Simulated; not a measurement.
# Simulated STM of Ta(100)-(2x1) missing row, part 4 of 4

What would an STM show on Ta(100)-(2x1) missing row at several biases?

Plane-wave DFT, PBE, built-in PAW (the session's first sound run).

So far, work function, upper face (eV): step 2 (relaxing the slab, PBE) 3.61; step 3 (band densities for the images, PBE) 3.60; step 4 (another functional: hamiltonian.xc = "lda") 3.89; step 5 (another functional: hamiltonian.xc = "r2scan") 3.53.

## Step 7: A changed input

This step: plane-wave DFT, PBE, built-in PAW; Tersoff-Hamann images, but for the change named below.

Another changed input: it repeats the earlier run that gave the images with scf.occupations.method from fermi_dirac to cold, scf.occupations.width from 0.05 to 0.025 and magnetization to spin_polarized: true; its output block differs too.

Contents of input.yaml:

```yaml
crystal:
  lattice:
    - [6.62, 0.0, 0.0]
    - [0.0, 3.31, 0.0]
    - [0.0, 0.0, 23.62]
  atoms:
    - { symbol: Ta, position: [0.0, 0.0, 0.3598645216] }
    - { symbol: Ta, position: [0.5, 0.0, 0.3598645216] }
    - { symbol: Ta, position: [0.25, 0.5, 0.4299322608] }
    - { symbol: Ta, position: [0.75, 0.5, 0.4299322608] }
    - { symbol: Ta, position: [0.0, 0.0, 0.4986553897] }
    - { symbol: Ta, position: [0.5, 0.0, 0.5001017407] }
    - { symbol: Ta, position: [0.2439604565, 0.5, 0.5701838891] }
    - { symbol: Ta, position: [0.7560395435, 0.5, 0.5701838891] }
    - { symbol: Ta, position: [0.0, 0.0, 0.6294528773] }
kpoints:
  mp_grid: { grid: [10, 18, 1] }
hamiltonian:
  xc: pbe
scf:
  occupations: { method: cold, width: 0.025 }
  convergence: { dr2_threshold: 1.0e-09 }
  n_extra_bands: 20
efield:
  axis: 3
  dipole_correction: true
  ramp_position: 0.97
  ramp_width: 0.06
output:
  band_densities: [{ e_range: [-0.5, 0] }, { e_range: [0, 0.5] }]
  write_potential: true
  write_density: true
  volumetric_format: npy
magnetization:
  spin_polarized: true
```

Command:

```
dft run input.yaml --threads 4 --pin off --max-ram 6144MiB --backend cpu --events-out ev --progress --plain --runs-dir out
```

Numbers of over 12 decimals in the logs are rounded to 6 here.

Output:

```text
[...]
Crystal: 9 atoms, lattice volume = 517.566 Å³
Basis set: ecut = 420 eV, 10171 PW (Γ)
Bands: 79, of which v1, the nominal top of the filled ones, is band 59 counted from 1 (58 counted from 0)
Symmetry: 4 space group operations
[...]
k-points: 60 of 180
[...]
SCF iter   1: F=—  HF=-89391.647578 eV  |F-HF|=—  |Δ(HF+E_count)|=         —  Δρ=2.12e-2 (↑2.12e-2 ↓2.12e-2)  dr2=9.92e1  dr2_m=0.00e0  M=0.000 μB ∫|m|=0.000 μB  β_m=0.30  ethr=3.10e-3  p=0.000 e·Å  D=1.80e-8 V/Å  ΔV_dip=-0.00 eV  dr2_dipole=4.81e0  V_vac-E_F(+/−)=7.18/7.18 eV  ⟨swp⟩=10.0  Hψ=23719  notcnv=0  defer=179
[...]
spin=Collinear: LDOS preconditioning applied to the charge; magnetization (m = ρ↑ − ρ↓) channel mixes plain (no charge-response kernel on spin).
SCF iter   2: F=—  HF=-89384.959594 eV  |F-HF|=—  |Δ(HF+E_count)|=    6.69e0  S|Δr|=    0.00e0  Δρ=1.60e-2 (↑1.60e-2 ↓1.60e-2)  dr2=7.88e1  dr2_m=0.00e0  M=0.000 μB ∫|m|=0.000 μB  β_m=0.26  ethr=3.10e-3  p=-0.347 e·Å  D=-1.21e-1 V/Å  ΔV_dip=2.86 eV  dr2_dipole=3.19e1  V_vac-E_F(+/−)=5.27/2.41 eV  ⟨swp⟩=4.8  Hψ=10770  notcnv=0  defer=771
density mixer auto → msr1: a metal under ldos (density of states about μ 2.37 of a free-electron gas's, 78 screened modes)
SCF iter   3: F=—  HF=-89383.430191 eV  |F-HF|=—  |Δ(HF+E_count)|=    1.53e0  S|Δr|=    0.00e0  Δρ=9.09e-3 (↑9.09e-3 ↓9.09e-3)  dr2=6.75e0  dr2_m=0.00e0  M=0.000 μB ∫|m|=0.000 μB  β_m=0.54  ethr=3.10e-3  p=-0.102 e·Å  D=-3.57e-2 V/Å  ΔV_dip=0.84 eV  dr2_dipole=3.20e-3  V_vac-E_F(+/−)=5.16/4.32 eV  ⟨swp⟩=3.4  Hψ=7563  notcnv=0  defer=814
[...]
SCF iter  21: F=-89382.590985 eV  HF=-89382.590985 eV  |F-HF|=4.37e-11  |Δ(HF+E_count)|=  3.49e-10  S|Δr|=    0.00e0  Δρ=6.43e-8 (↑6.43e-8 ↓6.43e-8)  dr2=1.50e-10  dr2_m=0.00e0  M=0.000 μB ∫|m|=0.000 μB  ethr=1.00e-12  p=0.054 e·Å  D=1.87e-2 V/Å  ΔV_dip=-0.44 eV  dr2_dipole=1.67e-12  V_vac-E_F(+/−)=3.58/4.02 eV  ⟨swp⟩=18.2  Hψ=24716  notcnv=0
SCF 1 converged in 21 iterations: F = -89382.590985 eV  dr2 = 1.50e-10
[...]
this state was not tested for a lower state beside it, because cold or Methfessel-Paxton smearing, or corrected tetrahedra, fill the levels in a way that the test cannot read (fill_not_monotonic; see scf.lower_state_search)
SCF converged after 21 iterations
Magnetization: 0.0000 μB (58.5000 up, 58.5000 down)
Absolute magnetization: 0.0000 μB (∫|ρ↑−ρ↓|)
[...]
Per-site moments (μB) at R_I (Å): [(0.0, 1.182449), (0.0, 1.182449), (0.0, 1.174934), (0.0, 1.174934), (0.0, 1.174934), (0.0, 1.183022), (0.0, 1.115057), (0.0, 1.115057), (0.0, 1.115057)]
Free energy (F): -89382.590985 eV
[...]
Internal energy: -89382.590318 eV  (E = F + TS)
E sigma→0 (E₀):  -89382.590763 eV
Entropy (-TS):   -0.000667 eV (-0.074 meV/atom)
Fermi energy:    3.456272 eV
Step filling:    the computed levels leave a gap of 0.0010 eV = 0.0 smearing widths at the electron count; against every level under it full and every level over it empty, smearing changes F+E_penalty+E_count by -0.635 meV and its σ→0 estimate by -0.413 meV
Dipole field:    D = 0.018706 V/Å  (p = 0.053504 e·Å, saw-weighted, corrected)
Work function:   Φ+ = 3.5767 eV   Φ− = 4.0185 eV
[...]
--- Band table (eV; the first three rows and the last of 120) ---
  k-point 0 ↑: bands = [... 55 lower, 3.3758, 3.3811, 3.7108, 3.8875, 3.8935, 4.1737, 4.1791, 4.1901, ... 16 higher]
  k-point 1 ↑: bands = [... 55 lower, 3.3751, 3.5428, 3.6933, 3.8428, 3.9380, 3.9580, 4.1894, 4.1981, ... 16 higher]
  k-point 2 ↑: bands = [... 55 lower, 3.4252, 3.5855, 3.6488, 3.7452, 3.8084, 4.0061, 4.0772, 4.2057, ... 16 higher]
  k-point 59 ↓: bands = [... 55 lower, 2.8828, 2.9281, 3.1236, 3.2123, 3.3149, 3.7988, 3.8283, 4.0214, ... 16 higher]
--- Band densities, each state counted as filled ---
  window                                       electrons  max residual (eV)  cut levels
  e_range: [-0.5, 0]                 2.622222 + 2.622222             3.6e-6           0
  e_range: [0, 0.5]                  2.900000 + 2.900000             3.1e-4           0
```

Elapsed: 46 s, on 4 threads of AMD EPYC 9R45, shared host; peak memory 4.4 GiB.

This step gave:

```yaml
energy_at_zero_smearing: -89382.5908 eV
work_function_upper_face: 3.577 eV
work_function_lower_face: 4.018 eV
dipole_along_the_normal: 0.05350 e·Å
decay_constant_at_minus_0p5_v: 1.030 Å⁻¹
corrugation_at_minus_0p5_v_setpoint_from_3p5_a_polarised_tip: 1.776 Å
decay_constant_at_plus_0p5_v: 0.9588 Å⁻¹
corrugation_at_plus_0p5_v_setpoint_from_3p5_a_polarised_tip: 1.197 Å
step_between_the_vacuum_levels: -0.4418 eV
```

Tip height over the top atom over a1 and a2. Constant current at the density 9.264e-05 e/Å^3, sample bias -0.5 V.

Ten even steps from '_' (2.10 Å) to '@' (3.88 Å):
```
@@@@@@@@%%##**++==::______..--++**##%%%%@@@@@@
@@@@@@@@%%##**++==::..____..--++**##%%%%@@@@@@
@@@@@@@@%%##**++==::..____..--++**##%%%%@@@@@@
@@@@@@@@%%##**++==::..____..--++**##%%%%@@@@@@
@@@@@@@@%%##**++==::..____::--++**##%%%%@@@@@@
@@@@@@@@%%####++==::..____::--++**##%%%%@@@@@@
@@@@@@@@%%%%##++==--..____::--++**##%%%%@@@@@@
@@@@@@@@%%%%##**==--..____::--++**##%%@@@@@@@@
@@@@@@@@%%%%##**==--..____::==++**##%%@@@@@@@@
@@@@@@@@%%%%##**==--..__..::==++**##%%@@@@@@@@
@@@@@@@@%%%%##**==--..__..::==++**##%%@@@@@@@@
@@@@@@@@%%%%##**==--..__..::==++**##%%@@@@@@@@
@@@@@@@@%%%%##**==--..__..::==++**##%%@@@@@@@@
@@@@@@@@%%%%##**==--..__..::==++**##%%@@@@@@@@
@@@@@@@@%%%%##**==--..____::==++**##%%@@@@@@@@
@@@@@@@@%%%%##**==--..____::--++**##%%@@@@@@@@
@@@@@@@@%%%%##++==--..____::--++**##%%%%@@@@@@
@@@@@@@@%%####++==::..____::--++**##%%%%@@@@@@
@@@@@@@@%%##**++==::..____::--++**##%%%%@@@@@@
@@@@@@@@%%##**++==::..____..--++**##%%%%@@@@@@
@@@@@@@@%%##**++==::..____..--++**##%%%%@@@@@@
@@@@@@@@%%##**++==::..____..--++**##%%%%@@@@@@
@@@@@@@@%%##**++==::______..--++**##%%%%@@@@@@
@@@@@@@@%%##**++==::______..--++**##%%%%@@@@@@
```
Columns: a1 from 0 to 0.978; rows upwards: a2 from 0 to 0.958.

Tip height over the top atom over a1 and a2. Constant current at the density 1.569e-04 e/Å^3, sample bias +0.5 V.

Ten even steps from '0' (2.65 Å) to '9' (3.85 Å):
```
99887654310001235678899
99887654310001235678899
99887654310001235678899
99987654310001235678899
99987764320001245678899
99988764321001245678999
99988765321001245678999
99988765321001345678999
99998765321011345678999
99998765321011345788999
99998765321012345788999
99998765321012345788999
99998765321012345788999
99998765321011345788999
99998765321011345678999
99988765321001345678999
99988765321001245678999
99988764321001245678999
99987764320001245678899
99987654310001235678899
99887654310001235678899
99887654310001235678899
99887654310001235678899
99887654310001235678899
```
Columns: a1 from 0 to 0.978; rows upwards: a2 from 0 to 0.958.

```
                                      quantity  this run  earlier run  difference
                work function, upper face (eV)     3.577        3.601      -0.024
                work function, lower face (eV)     4.018        4.006       0.012
                 dipole along the normal (e·Å)   0.05350      0.04910      0.0044
                decay constant at -0.5 V (Å⁻¹)     1.030        1.033     -0.0028
corrugation at -0.5 V, setpoint from 3.5 Å (Å)     1.776        1.807      -0.031
                decay constant at +0.5 V (Å⁻¹)    0.9588       0.9606     -0.0017
corrugation at +0.5 V, setpoint from 3.5 Å (Å)     1.197        1.188      0.0095
```

What moves beyond 0.01 in its unit (for the dipole 0.5 % and 5e-5 e·Å, for corrugations under 0.1 Å a tenth of their size): dipole along the normal (+0.0044 e·Å), corrugation at -0.5 V, setpoint from 3.5 Å (-0.0307 Å), work function, upper face (-0.024 eV) and work function, lower face (+0.0123 eV).

## Step 8: Outcome

```yaml
work_function: 3.60 eV
filled_states_sample_bias_minus_0p1_v_setpoint_the_mean_density_at_3p5_a: corrugation 1.7 Å, highest 1.7 Å off the nearest upper atom (Ta)
filled_states_sample_bias_minus_0p5_v_setpoint_the_mean_density_at_3p5_a: corrugation 1.8 Å, highest 1.7 Å off the nearest upper atom (Ta)
filled_states_sample_bias_minus_1_v_setpoint_the_mean_density_at_3p5_a: corrugation 1.4 Å, highest 1.7 Å off the nearest upper atom (Ta)
empty_states_sample_bias_plus_0p1_v_setpoint_the_mean_density_at_3p5_a: corrugation 1.4 Å, highest 1.7 Å off the nearest upper atom (Ta)
empty_states_sample_bias_plus_0p5_v_setpoint_the_mean_density_at_3p5_a: corrugation 1.2 Å, highest 1.7 Å off the nearest upper atom (Ta)
empty_states_sample_bias_plus_1_v_setpoint_the_mean_density_at_3p5_a: corrugation 1.2 Å, highest 1.7 Å off the nearest upper atom (Ta)
```

**Reading.** The bright spots lie over a site between the upper atoms in the filled states and over a site between the upper atoms in the empty states, with corrugations from 1.2 to 1.8 Å. Between 3 and 5 Å the density falls as exp(−2κz) with κ from 0.88 to 1.08 Å⁻¹, so the current drops by a factor of 5.9 to 8.7 per ångström. Windows of 0.1 eV or less hold few states of the mesh, so their images are sensitive to sampling. The Tersoff-Hamann model takes an s-wave tip and leaves out forces between tip and sample. The in-plane cell was held at the value typed in, not relaxed. Spin-orbit coupling is left out, which matters for the bands of elements this heavy.

[Logs are printed without paths, hosts, clocks, repeated set-up lines and the standing remarks that a program may print on its own settings, such as how far it seeks lower states.]

[Hosts, paths, dates, database ids (printed as entryN), source tags and the programs' standing remarks are cut or masked in the printed files.]
